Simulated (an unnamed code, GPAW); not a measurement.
# RbZnCl3 (model structure): optical spectrum from first principles, part 2 of 3

Aim: the dielectric function of RbZnCl3 (model structure), and the optical constants that follow from it. The structure is a model built here, which may or may not match a known phase. It was built so: All F replaced by Cl and K replaced by Rb in the Pm-3m structure of KZnF3. The cell is first relaxed with the unnamed code.

GPAW 26.7.0; DFT, PBE, plane-wave PAW (GPAW data sets), scalar-relativistic, RPA, optical limit.

So far: The structure; Relaxation.

**3. Ground state**

The self-consistent density comes first; it also tells whether there is a gap, which decides the occupations and the need for a Drude term.

This step: DFT, PBE, plane-wave PAW (GPAW data sets), scalar-relativistic, ground state (GPAW 26.7.0).

File gs.py:

```python
from ase import Atoms
from ase.dft.bandgap import bandgap
from gpaw import GPAW, PW, FermiDirac

atoms = Atoms(['Rb', 'Zn', 'Cl', 'Cl', 'Cl'],
              cell=[[5.00876975, 0.00000000, 0.00000000],
                    [0.00000000, 5.00876975, 0.00000000],
                    [0.00000000, 0.00000000, 5.00876975]],
              scaled_positions=[[0.00000000, 1.00000000, 1.00000000],
                                [0.50000000, 0.50000000, 0.50000000],
                                [0.50000000, 1.00000000, 0.50000000],
                                [0.00000000, 0.50000000, 0.50000000],
                                [0.50000000, 0.50000000, 0.00000000]],
              pbc=[True, True, True])
atoms.calc = GPAW(mode=PW(500), xc='PBE', kpts={'size': (5, 5, 5), 'gamma': True},
                  occupations=FermiDirac(0.05), maxiter=150, txt='gs.txt')
print('energy (eV)', atoms.get_potential_energy())
print('Fermi level (eV)', atoms.calc.get_fermi_level())
print('valence electrons', atoms.calc.get_number_of_electrons())
print('gap (eV)', bandgap(atoms.calc, output=None)[0])
print('direct gap (eV)', bandgap(atoms.calc, direct=True, output=None)[0])
atoms.calc.write('gs.gpw')
```

Run with:

```
$ OMP_NUM_THREADS=1 python gs.py
```

Numbers of over 12 decimals in the logs are rounded to 6 here.

Output:

```text
__  _  _
 | _ |_)|_||  |
 |__||  | ||/\| - 26.7.0

Versions:
  Python: 3.12.14
  ASE:    3.29.0
  Numpy:  2.5.5
  Scipy:  1.18.1
  Libxc:  7.0.0

Input parameters:
  mode=PW(ecut=500.0),
  kpts=MonkhorstPack(size=(5, 5, 5), gamma=True),
  maxiter=150,
  occupations=Occupations(name='fermi-dirac', width=0.05, fixmagmom=False),
  xc=XC(name='PBE')

Diagonalizing LCAO Hamiltonian
Converting LCAO to pw mode
    .-----------.
   /|           |
  / |           |
 *  |           |
 | Cl    Zn     |
 |  |           |
 |  .--Cl-------.
 | /     Cl    /
 |/           /
 Rb----------*

Atoms  # Å, Bohr magnetons
|   | symbol |        x |        y |        z |    initial magnetic moments |
| 0 |     Rb | 0.000000 | 5.008770 | 5.008770 | ( 0.0000,  0.0000,  0.0000) |
| 1 |     Zn | 2.504385 | 2.504385 | 2.504385 | ( 0.0000,  0.0000,  0.0000) |
| 2 |     Cl | 2.504385 | 5.008770 | 2.504385 | ( 0.0000,  0.0000,  0.0000) |
| 3 |     Cl | 0.000000 | 2.504385 | 2.504385 | ( 0.0000,  0.0000,  0.0000) |
| 4 |     Cl | 2.504385 | 2.504385 | 0.000000 | ( 0.0000,  0.0000,  0.0000) |

Unit cell  # Å
| periodic |        x |        y |        z |  lengths |    angles |
|      yes | 5.008770 | 0.000000 | 0.000000 | 5.008770 | 90.000000 |
|      yes | 0.000000 | 5.008770 | 0.000000 | 5.008770 | 90.000000 |
|      yes | 0.000000 | 0.000000 | 5.008770 | 5.008770 | 90.000000 |

Number of symmetries: 48
Symmetry operations  # r_c * U_cc + t_c -> r_c
|    | kind |            matrix            |
|  0 |  E   |  1, 0, 0,  0, 1, 0,  0, 0, 1 |
|  1 |  σ   |  1, 0, 0,  0, 1, 0,  0, 0,-1 |
|  2 |  σ   |  1, 0, 0,  0, 0, 1,  0, 1, 0 |
|  3 |  C4  |  1, 0, 0,  0, 0, 1,  0,-1, 0 |
|  4 |  C4  |  1, 0, 0,  0, 0,-1,  0, 1, 0 |
|  5 |  σ   |  1, 0, 0,  0, 0,-1,  0,-1, 0 |
|  6 |  σ   |  1, 0, 0,  0,-1, 0,  0, 0, 1 |
|  7 |  C2  |  1, 0, 0,  0,-1, 0,  0, 0,-1 |
|  8 |  σ   |  0, 1, 0,  1, 0, 0,  0, 0, 1 |
|  9 |  C2  |  0, 1, 0,  1, 0, 0,  0, 0,-1 |
| 10 |  C3  |  0, 1, 0,  0, 0, 1,  1, 0, 0 |
| 11 |  S6  |  0, 1, 0,  0, 0, 1, -1, 0, 0 |
| 12 |  S6  |  0, 1, 0,  0, 0,-1,  1, 0, 0 |
| 13 |  C3  |  0, 1, 0,  0, 0,-1, -1, 0, 0 |
| 14 |  C4  |  0, 1, 0, -1, 0, 0,  0, 0, 1 |
| 15 |  S4  |  0, 1, 0, -1, 0, 0,  0, 0,-1 |
| 16 |  C3  |  0, 0, 1,  1, 0, 0,  0, 1, 0 |
| 17 |  S6  |  0, 0, 1,  1, 0, 0,  0,-1, 0 |
| 18 |  σ   |  0, 0, 1,  0, 1, 0,  1, 0, 0 |
| 19 |  C4  |  0, 0, 1,  0, 1, 0, -1, 0, 0 |
| 20 |  C2  |  0, 0, 1,  0,-1, 0,  1, 0, 0 |
| 21 |  S4  |  0, 0, 1,  0,-1, 0, -1, 0, 0 |
| 22 |  S6  |  0, 0, 1, -1, 0, 0,  0, 1, 0 |
| 23 |  C3  |  0, 0, 1, -1, 0, 0,  0,-1, 0 |
| 24 |  S6  |  0, 0,-1,  1, 0, 0,  0, 1, 0 |
| 25 |  C3  |  0, 0,-1,  1, 0, 0,  0,-1, 0 |
| 26 |  C4  |  0, 0,-1,  0, 1, 0,  1, 0, 0 |
| 27 |  σ   |  0, 0,-1,  0, 1, 0, -1, 0, 0 |
| 28 |  S4  |  0, 0,-1,  0,-1, 0,  1, 0, 0 |
| 29 |  C2  |  0, 0,-1,  0,-1, 0, -1, 0, 0 |
| 30 |  C3  |  0, 0,-1, -1, 0, 0,  0, 1, 0 |
| 31 |  S6  |  0, 0,-1, -1, 0, 0,  0,-1, 0 |
| 32 |  C4  |  0,-1, 0,  1, 0, 0,  0, 0, 1 |
| 33 |  S4  |  0,-1, 0,  1, 0, 0,  0, 0,-1 |
| 34 |  S6  |  0,-1, 0,  0, 0, 1,  1, 0, 0 |
| 35 |  C3  |  0,-1, 0,  0, 0, 1, -1, 0, 0 |
| 36 |  C3  |  0,-1, 0,  0, 0,-1,  1, 0, 0 |
| 37 |  S6  |  0,-1, 0,  0, 0,-1, -1, 0, 0 |
| 38 |  σ   |  0,-1, 0, -1, 0, 0,  0, 0, 1 |
| 39 |  C2  |  0,-1, 0, -1, 0, 0,  0, 0,-1 |
| 40 |  σ   | -1, 0, 0,  0, 1, 0,  0, 0, 1 |
| 41 |  C2  | -1, 0, 0,  0, 1, 0,  0, 0,-1 |
| 42 |  C2  | -1, 0, 0,  0, 0, 1,  0, 1, 0 |
| 43 |  S4  | -1, 0, 0,  0, 0, 1,  0,-1, 0 |
| 44 |  S4  | -1, 0, 0,  0, 0,-1,  0, 1, 0 |
| 45 |  C2  | -1, 0, 0,  0, 0,-1,  0,-1, 0 |
| 46 |  C2  | -1, 0, 0,  0,-1, 0,  0, 0, 1 |
| 47 |  i   | -1, 0, 0,  0,-1, 0,  0, 0,-1 |

BZ-sampling:
  Number of BZ points: 125
  Number of IBZ points: 10

  Monkhorst-Pack size: [5, 5, 5]
  Monkhorst-Pack shift: [0, 0, 0]

K-points  # in reciprocal-cell coordinates
|   |                                coordinates |     weight |
| 0 | (  0.00000000,   0.00000000,   0.00000000) | 0.00800000 |
| 1 | (  0.20000000,   0.00000000,   0.00000000) | 0.04800000 |
| 2 | (  0.20000000,   0.20000000,   0.00000000) | 0.09600000 |
| 3 | (  0.20000000,   0.20000000,   0.20000000) | 0.06400000 |
| 4 | (  0.40000000,   0.00000000,   0.00000000) | 0.04800000 |
| 5 | (  0.40000000,   0.20000000,   0.00000000) | 0.19200000 |
| 6 | (  0.40000000,   0.20000000,   0.20000000) | 0.19200000 |
| 7 | (  0.40000000,   0.40000000,   0.00000000) | 0.09600000 |
| 8 | (  0.40000000,   0.40000000,   0.20000000) | 0.19200000 |
| 9 | (  0.40000000,   0.40000000,   0.40000000) | 0.06400000 |

Plane wave coefficients: 3199
Cutoff: 500.0 eV

Spin-components: 1 (collinear spins)
Bands:           26
Projectors:      26
Spin-degeneracy: 2
Datatype:        complex128

Parallelization:
  kpt:    1
  domain: 1
  band:   1

Density:
  Valence electrons: 42.0
  Components: 1
  Grid points: [27 27 27]
  Charge: 0.0  # |e|

Potential:
  Grid points: [27 27 27]

species:
  Rb:
    name:    Rubidium
    id:
    Z:       37.0
    valence: 9
    core:    28
    charge:  0.0  # [|e|]
    compensation charges:
      type: gauss
      rc: 0.38  # [Å]
      lmax: 2
    cutoffs:
      filter: 2.43  # [Å]
      core: 1.99  # [Å]
    projectors
    | kind |    occ | energy [eV] | rcut [Å] |
    |   4s |  2.000 |     -31.879 |    1.376 |
    |   5s |  1.000 |      -2.231 |    1.376 |
    |   4p |  6.000 |     -15.966 |    1.270 |
    |    p |        |      11.245 |    1.270 |
    |    d |        |       0.000 |    1.217 |

    Using partial waves for Rb as LCAO basis

  Zn:
    name:    Zinc
    id:
    Z:       30.0
    valence: 12
    core:    18
    charge:  0.0  # [|e|]
    compensation charges:
      type: gauss
      rc: 0.37  # [Å]
      lmax: 2
    cutoffs:
      filter: 2.14  # [Å]
      core: 2.28  # [Å]
    projectors
    | kind |    occ | energy [eV] | rcut [Å] |
    |   4s |  2.000 |      -5.977 |    1.286 |
    |   4p |  0.000 |      -1.117 |    1.270 |
    |   3d | 10.000 |     -10.142 |    1.180 |
    |    s |        |      21.234 |    1.286 |
    |    p |        |      26.095 |    1.270 |
    |    d |        |      17.070 |    1.180 |

    Using partial waves for Zn as LCAO basis

  Cl:
    name:    Chlorine
    id:
    Z:       17.0
    valence: 7
    core:    10
    charge:  0.0  # [|e|]
    compensation charges:
      type: gauss
      rc: 0.25  # [Å]
      lmax: 2
    cutoffs:
      filter: 1.40  # [Å]
      core: 1.49  # [Å]
    projectors
    | kind |    occ | energy [eV] | rcut [Å] |
    |   3s |  2.000 |     -20.689 |    0.794 |
    |   3p |  5.000 |      -8.594 |    0.794 |
    |    s |        |       6.523 |    0.794 |
    |    p |        |      18.617 |    0.794 |
    |    d |        |       0.000 |    0.794 |

    Using partial waves for Cl as LCAO basis

Reference energy: -167629.527263  # eV

eigensolver:
  PPCG
  Converge bands: occupied
  niter=2

density mixing:
  MSR1-Mixer
  Pratt-step length: 0.05
  Maximum mixing coefficient: 0.75
  Old densities: 10
  SVD Regularization: 0.005
  Good broyden scale: 1.0
  Trust region scale: 1.0
  Backstep threshold: 4.0
  History deletion threshold: 6.0
  Fourier metric: weight=20.0, sigma=0.015

occupation numbers:
  Fermi-Dirac:
    width: 0.0500  # eV

poisson solver:
  ecut: 4000.0  # eV

xc functional:
  name: PBE with 2 nearest neighbor stencil

convergence criteria:
- Maximum [total energy] change in last 3 cyles: 0.0005 eV / valence electron
- Maximum integral of absolute [dens]ity change: 0.0001 electrons / valence electron
- Maximum integral of absolute [eigenst]ate change: 4e-08 eV^2 / valence electron
maximum number of iterations: 150

SCF iterations
|iter     |      energy | eigst |  dens |
|iter:   1||  -15.413489 | -0.25 |       |
|iter:   2||  -15.271341 | -1.29 | -1.28 |
|iter:   3||  -14.604669 | -0.84 | -1.32 |
|iter:   4||  -14.606393 | -1.59 | -1.97 |
|iter:   5||  -14.608492c| -3.68 | -2.47 |
|iter:   6||  -14.608644c| -4.53 | -3.08 |
|iter:   7||  -14.608649c| -4.99 | -3.73 |
|iter:   8||  -14.608654c| -5.28 | -3.99 |
|iter:   9||  -14.608655c| -5.85 | -4.56c|
|iter:  10||  -14.608655c| -6.42 | -5.26c|
|iter:  11||  -14.608655c| -7.55c| -5.76c|

Converged in 11 steps
Energy contributions relative to reference atoms: (reference = -167629.527263)

Energy contributions:
  Kinetic:          23.814156
  Coulomb:         -21.173776
  Zero:             -0.018671
  External:          0.000000
  Xc:              -17.230364
  Entropy:          -0.000000
  Spinorbit:         0.000000
  ----------------------------
  Free energy:     -14.608655
  Extrapolated:    -14.608655

dipole moment: (-37.945648, -37.945648, -37.945648)  # |e|*Ang

Fermi level: 2.137
Eigenvalues  # (at kpt = [0.000, 0.000, 0.000])
| band index |      eig [eV] | occ [0-2] |
|          0 |       -22.776 |     2.000 |
|        ... |               |           |
|         13 |        -1.640 |     2.000 |
|         14 |        -1.640 |     2.000 |
|         15 |         0.655 |     2.000 |
|         16 |         0.655 |     2.000 |
|         17 |         0.655 |     2.000 |
|         18 |         0.965 |     2.000 |
|         19 |         0.965 |     2.000 |
|         20 |         0.965 |     2.000 |
|         21 |         2.775 |     0.000 |
|         22 |         7.217 |     0.000 |
|         23 |         9.321 |     0.000 |
|         24 |         9.321 |     0.000 |
|         25 |         9.321 |     0.000 |

Gap: 1.473 eV
Transition (v -> c):
  (s=0, k=9, n=20, [0.40, 0.40, 0.40]) -> (s=0, k=0, n=21, [0.00, 0.00, 0.00])
Direct/indirect transitions are different
Direct gap: 1.810 eV
Transition at: (s=0, k=0, n=20, [0.00, 0.00, 0.00])

--- standard output ---
energy (eV) -14.608655
Fermi level (eV) 2.136917
valence electrons 42.0
gap (eV) 1.472530
direct gap (eV) 1.810238
```

Read-outs, printed or worked out from the files:

```
energy                 : -14.61 eV
Fermi energy           : 2.137 eV
gap on the k-mesh      : 1.473 eV
direct gap on the mesh : 1.810 eV
electrons              : 42
```

There is a gap, 1.47 eV on this mesh (points off the mesh can give less), so no carriers' term is needed.

**4. Bands for the response**

At the fixed density, many empty bands are solved on the mesh of the response, since the spectrum sums over them.

This step: DFT, PBE, plane-wave PAW (GPAW data sets), scalar-relativistic, bands at fixed density (GPAW 26.7.0).

File nscf.py:

```python
from ase.dft.bandgap import bandgap
from gpaw import GPAW, FermiDirac

calc = GPAW('gs.gpw').fixed_density(kpts={'size': (6, 6, 6), 'gamma': True}, nbands=68, convergence={'bands': 62},
                                    occupations=FermiDirac(0.001), txt='nscf.txt')
print('gap (eV)', bandgap(calc, output=None)[0])
print('direct gap (eV)', bandgap(calc, direct=True, output=None)[0])
print('top band over the Fermi level (eV)', min(calc.get_eigenvalues(kpt=k)[61] for k in range(len(calc.get_ibz_k_points()))) - calc.get_fermi_level())
calc.write('full.gpw', mode='all')
```

Run with:

```
$ OMP_NUM_THREADS=1 python nscf.py
```

Output:

```text
Diagonalizing LCAO Hamiltonian
Converting LCAO to pw mode
convergence criteria:
- Maximum integral of absolute [eigenst]ate change: 4e-08 eV^2 / valence electron
maximum number of iterations: 150

SCF iterations
|iter     |      energy | eigst |  dens |
|iter:   1||             | +3.72 |       |
|iter:   2||             | +2.48 |       |
|iter:   3||             | +1.57 |       |
|iter:   4||             | +0.86 |       |
|iter:   5||             | +0.15 |       |
|iter:   6||             | -0.18 |       |
|iter:   7||             | -0.75 |       |
|iter:   8||             | -1.23 |       |
|iter:   9||             | -1.85 |       |
|iter:  10||             | -2.36 |       |
|iter:  11||             | -3.00 |       |
|iter:  12||             | -3.56 |       |
|iter:  13||             | -4.20 |       |
|iter:  14||             | -4.79 |       |
|iter:  15||             | -5.35 |       |
|iter:  16||             | -5.83 |       |
|iter:  17||             | -6.24 |       |
|iter:  18||             | -6.57 |       |
|iter:  19||             | -6.77 |       |
|iter:  20||             | -7.09 |       |
|iter:  21||             | -7.42c|       |
SCF steps: 21
  __  _  _
 | _ |_)|_||  |
 |__||  | ||/\| - 26.7.0

Versions:
  Python: 3.12.14
  ASE:    3.29.0
  Numpy:  2.5.5
  Scipy:  1.18.1
  Libxc:  7.0.0

Input parameters:
  mode=PW(ecut=500.0),
  convergence={'bands': 62},
  gpts=array([27, 27, 27]),
  kpts=MonkhorstPack(size=(6, 6, 6), gamma=True),
  maxiter=150,
  nbands=68,
  occupations=Occupations(name='fermi-dirac', width=0.001, fixmagmom=False),
  parallel={},
  xc=XC(name='PBE')

--- standard output ---
gap (eV) 1.394496
direct gap (eV) 1.810238
top band over the Fermi level (eV) 23.180966
```

Numbers from this step:

- gap on the k-mesh: 1.394 eV

[end of part 2 of 3]

[Machine, clock and banner lines and Python warnings are left out of the logs.]

[Logs are printed without paths, hosts, clocks, repeated set-up lines and the standing remarks that a program may print on its own settings, such as how far it seeks lower states.]

[Hosts, paths, dates, database ids (printed as entryN), source tags and the programs' standing remarks are cut or masked in the printed files.]
